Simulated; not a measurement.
# Isotope shift of the lithium local mode in zincblende ZnS: three mass rules and the dynamical matrix

## Problem

Lithium on a zinc site in zincblende ZnS is an acceptor; with an electron captured it has charge −1. The light atom has a vibration above the host's spectrum, which can appear as a separate infrared line. Exchanging the lithium isotope and watching the line move is a way to show that the line belongs to lithium, provided the expected shift is known.

The calculation below used the mean atomic mass of natural lithium. The mass is now changed to that of ⁶Li.

| quantity | symbol | value | unit | origin |
| --- | --- | --- | --- | --- |
| local mode | $\tilde\nu_1$ | 393.6 | cm⁻¹ | computed [1] |
| highest mode of the host | $\tilde\nu_{\max}$ | 326.7 | cm⁻¹ | computed [1] |
| share of the squared mass-weighted amplitude on the Li atom (recorded to two figures) | $p$ | 0.84 | – | computed [1] |
| its mass in the calculation | $m_1$ | 6.94 | u | tabulated atomic mass |
| mass of the new isotope | $m_2$ | 6.0151 | u | tabulated isotope mass |
| mass of its nearest neighbour, S | $M$ | 32.06 | u | tabulated atomic mass |
| distance to that neighbour | $d$ | 2.383 | Å | computed [1] |

[1] Computed: unnamed code, plane-wave PAW DFT, PBE; finite-displacement force constants among the atoms nearest to a defect, the others at rest.

Constants: 0.12398 meV per cm⁻¹.

1. At what wavelength should the line be sought for the original mass?
2. Where do a rigid cage, a diatomic model and the lithium atom's share of the motion put the mode for ⁶Li?
3. In which direction must the share rule err if the share is held fixed?
4. By how much does the zero-point energy of the mode change, and how do the three estimates stand against the dynamical matrix with the new mass?

## Solution

### The line for the original mass

The wavelength in micrometres is $10^4$ divided by the wavenumber in cm⁻¹:

$$\lambda=\frac{10^4}{393.6}=25.4\ \text{µm}.$$

This is in the far infrared.

### Fixed forces, changed mass

In the Born–Oppenheimer approximation the electrons set the force constants $\Phi_{ij}$, and the nuclear masses do not enter them. In the harmonic approximation the modes follow from

$$\sum_j D_{ij}e_j=\omega^2e_i,\qquad D_{ij}=\frac{\Phi_{ij}}{\sqrt{m_im_j}},$$

with $\omega=2\pi c\tilde\nu$. The three rules differ in what they assume about the motion of the other atoms.

### Rigid cage

If only Li moves, $\omega^2=K/m$ with a fixed $K$, so $\tilde\nu\propto m^{-1/2}$:

$$\tilde\nu_2^{(0)}=393.6\sqrt{\frac{6.9400}{6.0151}}=422.8\ \text{cm}^{-1}.$$

### One sulfur atom as partner

For two masses on a spring, $\omega^2=K/\mu$ with $\mu=mM/(m+M)$. Hence

$$\tilde\nu_2^{(1)}=\tilde\nu_1\sqrt{\frac{m_1(m_2+M)}{m_2(m_1+M)}}
=393.6\sqrt{\frac{6.9400\times38.08}{6.0151\times39.00}}$$

$$=393.6\sqrt{\frac{264.2}{234.6}}=417.7\ \text{cm}^{-1}.$$

The centre of mass is at rest, so the amplitudes are inversely proportional to the masses. The light atom's share of the squared mass-weighted amplitude is then

$$p_d=\frac{M}{m_1+M}=\frac{32.06}{39.00}=0.822.$$

With the ⁶Li mass it becomes $32.06/38.08\approx0.84$, about 0.02 more: the lighter atom takes a larger share.

### The share taken from the computed mode

A small change of the Li mass alters only the rows and columns of $D$ that belong to Li. First-order perturbation theory with the normalized eigenvector gives

$$\frac{d\ln\tilde\nu}{d\ln m}=-\frac p2,\qquad p=\sum_{\alpha=x,y,z}e_{\mathrm{Li},\alpha}^2.$$

Holding $p$ fixed over the whole change of mass is a further approximation. It gives

$$\tilde\nu_2^{(p)}=393.6\left(\frac{6.9400}{6.0151}\right)^{0.84/2}=418.0\ \text{cm}^{-1}.$$

### The direction of the error

The nonzero eigenvalues of $D$ are also those of $\Phi^{1/2}\mathsf M^{-1}\Phi^{1/2}$, where $\mathsf M$ is the diagonal matrix of masses and the defect is assumed stable. For any fixed unit vector, the quadratic form of this matrix is $a+b/m$, with $a,b\ge0$. Its logarithm is a convex function of $\ln(1/m)$.

The highest eigenvalue is the maximum of these forms over all unit vectors, and a maximum of convex functions is convex. If the local mode is the highest one in which Li moves, its slope $p$ therefore cannot fall as the atom becomes lighter. A fixed $p$ must put the ⁶Li mode too low, or at best exactly right. Since $p$ cannot exceed 1, the rigid cage gives an upper bound.

### Zero-point energy

The mode's zero-point energy is $hc\tilde\nu/2$. With the share rule it changes by

$$\Delta E_0=\tfrac12(418.0-393.6)\times0.12398=1.51\ \text{meV}.$$

This is for one vibration. The full calculation gives a threefold mode, as expected for a tetrahedral site, so the three components together contribute about 4.5 meV.

### Against the dynamical matrix

The reference is the eigenvalue obtained with the same PBE force constants and the new mass. It tests the mass rules, not the force constants.

| quantity | model | reference value | unit | model less reference |
| --- | --- | --- | --- | --- |
| rigid cage against the dynamical matrix with the new mass | 422.8 | 418.5 (a) | cm⁻¹ | +4.3 (+1.0 %) |
| diatomic against the dynamical matrix with the new mass | 417.7 | 418.5 (a) | cm⁻¹ | −0.80 (−0.2 %) |
| share rule against the dynamical matrix with the new mass | 418.0 | 418.5 (a) | cm⁻¹ | −0.50 (−0.1 %) |

(a) Full calculation, as in [1].

The full shift is $418.5-393.6=24.9$ cm⁻¹, and this is the proper scale for the errors. The rigid cage overshoots by 4.3 cm⁻¹, about a sixth of the shift, because it ignores the motion of the neighbours.

The share rule is low by 0.5 cm⁻¹, in the direction just derived. The diatomic model suggests that the mean share during the change is about 0.01 above its starting value, which is worth roughly 0.3 cm⁻¹. The unrounded share lies slightly above 0.84, which accounts for roughly another 0.1 cm⁻¹. These two causes cover most of the miss.

The diatomic result is low by 0.8 cm⁻¹. It lets the share grow but starts from 0.822 instead of 0.84, which costs about 0.5 cm⁻¹. Its success rests on the closeness of these two shares: Li sits among four sulfur neighbours, and a single Li–S pair has no special standing.

### What a spectrum would show

Natural lithium gives separate isotope lines, not one line at the mean mass. The main isotope, ⁷Li, is about one per cent heavier than that mean, so its harmonic line should lie roughly 2 cm⁻¹ below the computed starting value, and the ⁷Li–⁶Li separation is larger by the same amount. Anharmonicity acts the other way on the separation, since it lowers the lighter isotope's line more. An error in the overall stiffness from PBE would move both lines in nearly the same proportion.

### Rule of thumb

For a local mode above the host's spectrum, a small fractional decrease in the light atom's mass gives a fractional rise in the wavenumber that is $p/2$ times as large. For a lighter isotope, the fixed-share and rigid-cage results bracket the harmonic answer, apart from rounding of $p$. The rule becomes unsafe when a heavier isotope brings the mode close to the host's spectrum, where the share can change quickly, or when anharmonicity is strong.

Measured cost of this study's runs, whether or not they are used above (cutoff 420 eV), on shared hosts:

| run | level | formula | atoms | charge | k-mesh | hardware | runs | wall time |
| --- | --- | --- | --- | --- | --- | --- | --- | --- |
| relaxation of atoms | PBE, spin-polarised | LiZn31S32 | 64 | 0 | 1×1×1 | 8 threads of Arm Neoverse V1 | 2 | 60 to 85 s each |
| relaxation of atoms | PBE | LiZn31S32 | 64 | -1 | 1×1×1 | 8 threads of Arm Neoverse V1 | 1 | 35 s |
| phonons of some atoms, from a saved state | PBE | LiZn31S32 | 64 | -1 | 1×1×1 | 8 threads of Arm Neoverse V1 | 1 | 3.9 min |
| cell relaxation | PBE | ZnS | 2 | 0 | 9×9×9 | 4 threads of Arm Neoverse V2 | 1 | 2 s |
| DFPT phonons | PBE | ZnS | 2 | 0 | 8×8×8 | 4 threads of Arm Neoverse V2 | 1 | 11 s |
| SCF | PBE | ZnS | 2 | 0 | 9×9×9 | 4 threads of Arm Neoverse V2 | 1 | 0.46 s |
| SCF | PBE | ZnS | 64 | 0 | 1×1×1 | 4 threads of Arm Neoverse V2 | 1 | 6.7 s |

Each time is that of one step. Some steps read the files of earlier runs, which need not all be listed here.
